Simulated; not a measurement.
# 1T-CaF2 monolayer in a perpendicular field, part 2 of 2

What dipole does a perpendicular field induce in the 1T-CaF2 monolayer, and does the gap follow? A positive field points along +c.

Plane-wave DFT, PBE-D3(BJ), built-in PAW.

So far, gap on the k-mesh (eV): step 2 (relaxation) 7.14.

## (3) Single point, field 0

A sawtooth potential applies the field, turning back in the middle of the vacuum. With the dipole correction the typed value is the field outside the slab. The induced dipole is small, so the SCF threshold is tight.

The cell differs from the one that the last finished run ended in (c 34.638 → 19.926 Å).

input.yaml

```yaml
crystal:
  lattice:
    - [3.591621386, 0.0, 0.0]
    - [-1.795810693, 3.110435361, 0.0]
    - [0.0, 0.0, 19.9262751601]
  atoms:
    - { symbol: F, position: [0.6666666667, 0.3333333333, 0.4516649463] }
    - { symbol: Ca, position: [0.0, 0.0, 0.5] }
    - { symbol: F, position: [0.3333333333, 0.6666666667, 0.5483350537] }
kpoints:
  mp_grid: { grid: [18, 18, 1] }
  band_path:
    path: [[0, 0, 0], [0.5, 0, 0], [0.33333333, 0.33333333, 0], [0, 0, 0]]
    npoints: 16
hamiltonian:
  xc: pbe
  dispersion: d3bj
scf:
  occupations: { method: fermi_dirac, width: 0.02585 }
  convergence: { dr2_threshold: 1.0e-10 }
efield:
  axis: 3
  dipole_correction: true
  ramp_position: 0.97
  ramp_width: 0.06
  amplitude: 0
output:
  dos: { projected: true, e_range: [-6, 5] }
  write_potential: true
  write_density: true
  volumetric_format: npy
  elf: true
```

On the command line:

```bash
> dft run input.yaml --threads 2 --pin off --max-ram 3072MiB --backend cpu --events-out ev --progress --plain --runs-dir out
```

Numbers of over 12 decimals in the logs are rounded to 6 here.

The log of the run:

```text
[...]
Crystal: 3 atoms, lattice volume = 222.607 Å³
Basis set: ecut = 420 eV, 4267 PW (Γ)
Bands: 16, of which v1, the nominal top of the filled ones, is band 12 counted from 1 (11 counted from 0)
Symmetry: 6 space group operations
k-points: 37 of 324 (time reversal used)
[...]
SCF iter   1: F=—  HF=-3439.623626 eV  |F-HF|=—  |Δ(HF+E_count)|=         —  Δρ=6.62e-4  dr2=3.42e-3  ethr=1.77e-3  p=0.000 e·Å  D=5.61e-14 V/Å  ΔV_dip=-0.00 eV  dr2_dipole=6.47e-10  V_vac-E_F(+/−)=4.94/4.94 eV  ⟨swp⟩=11.0  Hψ=4847  notcnv=0
efield: sawtooth ramp at fractional position 0.9700 (set: `efield.ramp_position`, or a place that a band, a saddle search or an elastic batch's reference lends), width 0.0600; the density the first Hamiltonian is built on has a dipole p = 0.000 e·Å; the dipole correction subtracts the counter field D = 5.61e-14 V/Å, which shifts the + side's vacuum level by -0.00 eV against the − side's; the planar-averaged density in the ramp window peaks in size at 1.9e-6 e/Å³
[...]
SCF iter   2: F=—  HF=-3439.623750 eV  |F-HF|=—  |Δ(HF+E_count)|=   1.24e-4  Δρ=7.42e-4  dr2=1.12e-3  ethr=1.42e-5  p=-0.000 e·Å  D=-1.62e-5 V/Å  ΔV_dip=0.00 eV  dr2_dipole=1.63e-9  V_vac-E_F(+/−)=5.08/5.08 eV  ⟨swp⟩=2.7  Hψ=1355  notcnv=0
[...]
SCF iter   9: F=-3439.624202 eV  HF=-3439.624202 eV  |F-HF|=9.55e-12  |Δ(HF+E_count)|=  1.56e-10  Δρ=6.22e-8  dr2=7.45e-12  ethr=1.00e-12  p=0.000 e·Å  D=2.72e-7 V/Å  ΔV_dip=-0.00 eV  dr2_dipole=2.94e-13  V_vac-E_F(+/−)=5.23/5.23 eV  ⟨swp⟩=5.3  Hψ=2030  notcnv=0
SCF 1 converged in 9 iterations: F = -3439.624202 eV  dr2 = 7.45e-12
[...]
NSCF: frozen V_eff on 49 k-points
efield: sawtooth ramp at fractional position 0.9700 (kept from the solve that this one continues, or follows in the run), width 0.0600; the density the first Hamiltonian is built on has a dipole p = 0.000 e·Å; the dipole correction subtracts the counter field D = 2.72e-7 V/Å, which shifts the + side's vacuum level by -0.00 eV against the − side's; the planar-averaged density in the ramp window peaks in size at 3.7e-8 e/Å³
[...]
SCF converged after 9 iterations
Free energy (F): -3439.624202 eV
[...]
Internal energy: -3439.624202 eV  (E = F + TS)
E sigma→0 (E₀):  -3439.624202 eV
Fermi energy:    -3.039357 eV
Dipole field:    D = -0.000000 V/Å  (p = -0.000001 e·Å, saw-weighted, corrected)
Work function:   Φ+ = 5.2284 eV   Φ− = 5.2284 eV
Levels:          The Fermi level and band energies are counted from a zero that moves with the ramp; work functions are not
[...]
--- Band table (eV; the first three rows and the last of 37) ---
  k-point 0: bands = [... 8 lower, -7.8153, -6.8396, -6.8276, -6.8276, 0.4787, 1.5159, 2.2267, 2.7692]
  k-point 1: bands = [... 8 lower, -7.8096, -6.8556, -6.8371, -6.8246, 0.5413, 1.5501, 2.2752, 2.7252]
  k-point 2: bands = [... 8 lower, -7.7967, -6.9275, -6.8646, -6.7862, 0.7211, 1.6507, 2.4199, 2.6375]
  k-point 36: bands = [... 8 lower, -7.7229, -6.9595, -6.9284, -6.9284, 2.3785, 2.6456, 2.6456, 4.1567]
```

It took 3 s on 2 threads of AMD EPYC 9R45, shared host; peak memory 0.52 GiB.

The column dr2 measures how far the density is from self-consistency, as an energy; F and HF (Harris–Foulkes) agree once it is small.

Numbers from this step:

```
dipole along the normal            : -5.15e-7 e·Å
gap along the path                 : 7.137 eV
smallest direct gap along the path : 7.306 eV
ionisation energy, upper face      : 8.847 eV
electron affinity, upper face      : 1.710 eV
gap, the smaller of path and mesh  : 7.137 eV
```

Running mean over a fixed 2.5 Å (it still follows the layers) of the planar mean; the ramp of the sawtooth is left out. Electron's electrostatic potential energy less the Fermi level against z:

```
z (Å)  electron's electrostatic potential energy less the Fermi level (eV)
 2.80                                                                 5.23
 3.25                                                                 5.23
 3.54                                                                 5.23
 3.99                                                                 5.23
 4.28                                                                 5.23
 4.72                                                                 5.23
 5.17                                                                 5.23
 5.46                                                                 5.23
 5.90                                                                 5.23
 6.35                                                                 5.22
 6.64                                                                 5.20
 7.08                                                                 5.07
 7.38                                                                 4.67
 7.82                                                                 3.28
 8.27                                                                 1.28
 8.56                                                               -0.284
 9.00                                                                -2.79
 9.45                                                                -4.86
 9.74                                                                -5.82
10.18                                                                -5.82
10.48                                                                -4.86
10.92                                                                -2.79
11.37                                                               -0.284
11.66                                                                 1.28
12.10                                                                 3.28
12.55                                                                 4.67
12.84                                                                 5.07
13.28                                                                 5.20
13.58                                                                 5.22
14.02                                                                 5.23
14.46                                                                 5.23
14.76                                                                 5.23
15.20                                                                 5.23
15.65                                                                 5.23
15.94                                                                 5.23
16.38                                                                 5.23
16.68                                                                 5.23
17.12                                                                 5.23
```

The density of states has structure finer than the step of the table below, so its rows give means over 0.5 eV, whole bins alone (the curve runs from -6 to 5 eV). Peaks (eV: height): -4.90: 14.6, -4.76: 13.5, -4.68: 20.5, -4.02: 18.5, -3.63: 24.3.

The density of states by energy, zero at the Fermi level of the run, which the smearing sets inside the gap; means over each step:

energy (eV), density of states (states/eV a cell) and a bar:
```
     -5.5        0.0 
     -5.0        4.9 #################
     -4.5        6.6 #######################
     -4.0        8.7 ##############################
     -3.5        3.5 ############
     -3.0        0.0 
     -2.5        0.0 
     -2.0        0.0 
     -1.5        0.0 
     -1.0        0.0 
     -0.5        0.0 
      0.0        0.0 
      0.5        0.0 
      1.0        0.0 
      1.5        0.0 
      2.0        0.0 
      2.5        0.0 
      3.0        0.0 
      3.5        0.2 #
      4.0        0.4 #
      4.5        0.8 ###
```

Projected DOS per atom over height of the atomic layer and energy from the Fermi level. Layers: F Ca F from below.

Values in states/eV, 22 rows by 3 columns, each cell a mean:
```
0.03 0.36 0.03
0.02 0.29 0.02
0.02 0.23 0.02
0.00 0.00 0.00
0.00 0.00 0.00
0.00 0.00 0.00
0.00 0.00 0.00
0.00 0.00 0.00
0.00 0.00 0.00
0.00 0.00 0.00
0.00 0.00 0.00
0.00 0.00 0.00
0.00 0.00 0.00
0.00 0.00 0.00
0.00 0.00 0.00
0.00 0.00 0.00
0.00 0.00 0.00
4.10 0.05 4.10
2.48 0.06 2.48
4.42 0.17 4.42
0.63 0.07 0.63
0.00 0.00 0.00
```
Columns: height of the atomic layer (Å) from 9 to 10.9; rows upwards: energy from the Fermi level (eV) from -5.96 to 4.93.

Electronic bands along the path, in eV, zero at the Fermi level of the run, which the smearing sets inside the gap:

```
  point  band 9  band 10  band 11  band 12  band 13  band 14  band 15  band 16
      Γ   -4.78    -3.80    -3.79    -3.79     3.52     4.56     5.27     5.81
halfway   -4.69    -4.05    -3.95    -3.64     4.55     5.08     5.63     6.17
      M   -4.37    -4.22    -3.86    -3.76     5.05     5.43     6.68     6.76
halfway   -4.42    -4.16    -3.85    -3.79     5.24     5.43     6.22     6.92
      K   -4.68    -3.92    -3.89    -3.89     5.42     5.68     5.68     7.20
halfway   -4.66    -4.05    -4.01    -3.62     4.80     5.17     5.85     6.07
      Γ   -4.78    -3.80    -3.79    -3.79     3.52     4.56     5.27     5.81
```

The electronic bands as a text plot (rows in eV, shown from -5.2 to 5.6 only):

```
    5.4 |+++++++++++    ++++++++++++++++++++++++++++   ++++++++++
    5.0 |      +++++++++++++++++++               +++++++++++
    4.5 |++++++  +++                                  +++   +++++
    4.1 |      ++                                        +++
    3.6 |++++++                                             +++++
    3.1 |
    2.7 |
    2.2 |
    1.8 |
    1.3 |
    0.9 |
    0.4 |
    0.0 |
   -0.5 |
   -0.9 |
   -1.4 |
   -1.8 |
   -2.3 |
   -2.7 |
   -3.2 |
   -3.6 |******************************   ***********************
   -4.1 |   *************************************************
   -4.5 |    ***********************************************
   -5.0 |********************************************************
         Γ                   M           K                      Γ
```

ELF in the ca plane at fractional y = 0.000, with atoms of Ca within 0.2 Å of it. It is the smooth field of the valence electrons, not physical close to the nuclei.

Ten even steps from '0' (0.00) to '9' (0.86), each cell a mean:
```
00000000000000000000179999600000000000000000
00000000000000000000017996100000000000000000
00000000000000000011110110111000000000000000
00000000000000000023541002453100000000000000
00000000000000000124552003554200000000000000
00000000000000000013320001232100000000000000
00000000000000000000003552000000000000000000
00000000000000000000049998400000000000000000
00000000000000000000189999710000000000000000
```
Columns run along c (16.0 Å, from fractional 0.07 to 0.88 of the cell), rows up along a (3.6 Å). Atoms in or near the plane, at fractional coordinates: Ca at (0.50, 0.00).

Electrostatic potential energy in the ca plane at fractional y = 0.000, with atoms of Ca within 0.2 Å of it. With pseudopotentials it is smooth inside the atoms' cores, unlike the true potential.

Ten even steps from '0' (-32 eV) to '9' (2 eV), each cell a mean:
```
99999999999999999998740000589999999999999999
99999999999999999999863114789999999999999999
99999999999999999999987677899999999999999999
99999999999999999999999889999999999999999999
99999999999999999999999999999999999999999999
99999999999999999999998888999999999999999999
99999999999999999999876446889999999999999999
99999999999999999999850001689999999999999999
99999999999999999998730000478999999999999999
```
Columns run along c (16.0 Å, from fractional 0.07 to 0.88 of the cell; values clipped at the 3rd and 97th percentile), rows up along a (3.6 Å). Atoms in or near the plane, at fractional coordinates: Ca at (0.50, 0.00).

Valence density in the ca plane at fractional y = 0.000, with atoms of Ca within 0.2 Å of it. It is the smooth field of the valence electrons, not physical close to the nuclei.

Values in e/Å³, 5 rows by 16 columns, each cell a mean:
```
0.0 0.0 0.0 0.0 0.0 0.0 0.0 0.2 3.1 1.0 0.0 0.0 0.0 0.0 0.0 0.0
0.0 0.0 0.0 0.0 0.0 0.0 0.0 0.1 0.2 0.1 0.0 0.0 0.0 0.0 0.0 0.0
0.0 0.0 0.0 0.0 0.0 0.0 0.0 0.1 0.1 0.2 0.1 0.0 0.0 0.0 0.0 0.0
0.0 0.0 0.0 0.0 0.0 0.0 0.0 0.1 0.6 0.2 0.0 0.0 0.0 0.0 0.0 0.0
0.0 0.0 0.0 0.0 0.0 0.0 0.0 0.2 4.3 1.4 0.0 0.0 0.0 0.0 0.0 0.0
```
Columns run along c (16.0 Å, from fractional 0.07 to 0.88 of the cell), rows up along a (3.6 Å). Atoms in or near the plane, at fractional coordinates: Ca at (0.50, 0.00).

The gap is 7.14 eV, with the valence edge 8.85 eV and the conduction edge 1.71 eV under the upper vacuum level.

## (4) Atoms held, field 0.1 V/Å

input.yaml: that of step 3 with these lines changed.

```diff
@@ -25,5 +25,4 @@
   ramp_width: 0.06
-  amplitude: 0
+  amplitude: 0.1
 output:
-  dos: { projected: true, e_range: [-6, 5] }
   write_potential: true
@@ -31,2 +30 @@
   volumetric_format: npy
-  elf: true
```

The log of the run:

```text
[...]
Crystal: 3 atoms, lattice volume = 222.607 Å³
Basis set: ecut = 420 eV, 4267 PW (Γ)
Bands: 16, of which v1, the nominal top of the filled ones, is band 12 counted from 1 (11 counted from 0)
Symmetry: 6 space group operations
k-points: 37 of 324 (time reversal used)
[...]
--- Band table (eV; the first three rows and the last of 37) ---
  k-point 0: bands = [... 8 lower, -7.8175, -6.8381, -6.8265, -6.8265, 0.4571, 1.4837, 2.0325, 2.7689]
  k-point 1: bands = [... 8 lower, -7.8118, -6.8545, -6.8360, -6.8231, 0.5191, 1.5212, 2.0759, 2.7325]
  k-point 2: bands = [... 8 lower, -7.7987, -6.9263, -6.8634, -6.7848, 0.6969, 1.6310, 2.2036, 2.6557]
  k-point 36: bands = [... 8 lower, -7.7022, -6.9580, -6.9522, -6.9024, 2.3773, 2.6314, 2.6588, 4.1465]
[key lines of the parts left out:]
SCF converged after 11 iterations
Free energy (F): -3439.624849 eV
Fermi energy:    -3.049490 eV
Dipole field:    D = 0.010518 V/Å  (p = 0.012940 e·Å, saw-weighted, corrected)
```

It took 3.1 s on 2 threads; peak memory 0.51 GiB.

The dipole is 0.0129 e·Å, and the gap 7.114 eV.

## (5) Atoms held, field -0.1 V/Å

input.yaml: that of step 4 with these lines changed.

```diff
@@ -25,3 +25,3 @@
   ramp_width: 0.06
-  amplitude: 0.1
+  amplitude: -0.1
 output:
```

The log of the run:

```text
[...]
Crystal: 3 atoms, lattice volume = 222.607 Å³
Basis set: ecut = 420 eV, 4267 PW (Γ)
Bands: 16, of which v1, the nominal top of the filled ones, is band 12 counted from 1 (11 counted from 0)
Symmetry: 6 space group operations
k-points: 37 of 324 (time reversal used)
[...]
--- Band table (eV; the first three rows and the last of 37) ---
  k-point 0: bands = [... 8 lower, -7.8175, -6.8381, -6.8265, -6.8265, 0.4571, 1.4837, 2.0325, 2.7689]
  k-point 1: bands = [... 8 lower, -7.8118, -6.8545, -6.8360, -6.8231, 0.5191, 1.5212, 2.0759, 2.7325]
  k-point 2: bands = [... 8 lower, -7.7987, -6.9263, -6.8634, -6.7848, 0.6969, 1.6310, 2.2036, 2.6557]
  k-point 36: bands = [... 8 lower, -7.7022, -6.9580, -6.9522, -6.9024, 2.3773, 2.6314, 2.6588, 4.1465]
[key lines of the parts left out:]
SCF converged after 11 iterations
Free energy (F): -3439.624849 eV
Fermi energy:    -3.049490 eV
Dipole field:    D = -0.010519 V/Å  (p = -0.012940 e·Å, saw-weighted, corrected)
```

Wall time 3.1 s (2 threads); peak memory 0.51 GiB.

The dipole is -0.0129 e·Å, and the gap 7.114 eV.

## (6) Response, atoms held

This step: plane-wave DFT, PBE-D3(BJ), built-in PAW; response to a field along the normal, atoms held.

The dipoles give the slope, and the difference of two potentials shows where the field is screened.

This step gave:

* equivalent conductor thickness p/(ε₀AE): 2.096 Å
* distance between the outer atoms: 1.926 Å

Table of dipole of the cell by applied field:

```
applied field (V/Å)  dipole of the cell (e·Å)
            -0.1000                   -0.0129
             0.0000                   -5.1e-7
             0.1000                    0.0129
```

Local field over the applied field, running mean. From the potentials at -0.1 and 0.1 V/Å; running mean over 2.5 Å. Local field over applied field against z:

```
z (Å)  local field over applied field
 4.13                           1.000
 4.43                           1.000
 4.72                           1.000
 5.02                           1.000
 5.46                           0.999
 5.76                           0.997
 6.05                           0.994
 6.35                           0.987
 6.64                           0.975
 6.94                           0.952
 7.23                           0.913
 7.53                           0.861
 7.97                           0.769
 8.27                           0.698
 8.56                           0.626
 8.86                           0.557
 9.15                           0.495
 9.45                           0.446
 9.74                           0.420
10.18                           0.420
10.48                           0.446
10.77                           0.495
11.07                           0.557
11.37                           0.626
11.66                           0.698
11.96                           0.769
12.40                           0.861
12.69                           0.913
12.99                           0.952
13.28                           0.975
13.58                           0.987
13.87                           0.994
14.17                           0.997
14.46                           0.999
14.91                           1.000
15.20                           1.000
15.50                           1.000
15.79                           1.000
```

The induced electron density oscillates, so the rows of the table below give means over windows of 0.5 Å about each position, cut where the curve ends. Its maxima inside the range that stand out by 2 % of the span (Å: e/Å³ per V/Å): 8.41: 0.00268, 9.15: 0.00175, 10.18: 1.2e-4, 11.07: -6.8e-4. Its minima: 8.86: 6.8e-4, 9.74: -1.2e-4, 10.77: -0.00175, 11.51: -0.00268.

Electrons, planar mean, per unit field. Table of induced electron density by z; means over each step:

```
z (Å)  induced electron density (e/Å³ per V/Å)
  4.5                                   3.1e-7
  5.0                                   1.3e-6
  5.5                                   5.2e-6
  6.0                                   2.1e-5
  6.5                                   7.8e-5
  7.0                                   2.7e-4
  7.5                                   8.2e-4
  8.0                                  0.00194
  8.5                                  0.00216
  9.0                                  0.00123
  9.5                                   5.4e-4
 10.0                                   3.0e-6
 10.5                                  -7.8e-4
 11.0                                 -0.00119
 11.5                                 -0.00233
 12.0                                 -0.00177
 12.5                                  -6.9e-4
 13.0                                  -2.3e-4
 13.5                                  -6.5e-5
 14.0                                  -1.7e-5
 14.5                                  -4.3e-6
 15.0                                  -1.0e-6
 15.5                                  -2.5e-7
```

The smaller of the gaps on the path and on the k-mesh, counted as 0 under 0.03 eV; in a wide-gap layer a fall can come from a state in the tilted vacuum. Gap against applied field:

```
applied field (V/Å)  gap (eV)
            -0.1000      7.11
             0.0000      7.14
             0.1000      7.11
```

By hand: between -0.1 and 0.1 V/Å the dipole changes by 0.02588 e·Å, a slope of 0.1294 e·Å²/V. A perfect conductor of thickness t has p = ε₀AEt, so t = 180.95 × 0.1294 / 11.172 = 2.10 Å (e/ε₀ = 180.95 V·Å, A in Å²).

The induced dipole is that of a conductor 2.10 Å thick.

## (7) Outcome

| Quantity | Value |
| --- | --- |
| gap without field | 7.14 eV |
| ionisation energy, upper face | 8.85 eV |
| electron affinity, upper face | 1.71 eV |
| equivalent conductor thickness, atoms held | 2.10 Å |

What this shows: The induced dipole equals that of a perfect conductor 2.10 Å thick, while the outer atoms lie 1.93 Å apart; an out-of-plane ε follows only once a thickness t is chosen, by 1 − 1/ε = 2.10 Å / t. The gap goes from 7.14 eV to 7.11 eV at -0.1 V/Å. Semilocal functionals give gaps that are too small, and excitons are not included.

[Logs are printed without paths, hosts, clocks, repeated set-up lines and the standing remarks that a program may print on its own settings, such as how far it seeks lower states.]

[Hosts, paths, dates, database ids (printed as entryN), source tags and the programs' standing remarks are cut or masked in the printed files.]

[Maps of the electrostatic potential energy from the program leave out the sawtooth potential of an applied field or a dipole correction, so their vacuum need not be flat; planar profiles and work functions include it.]
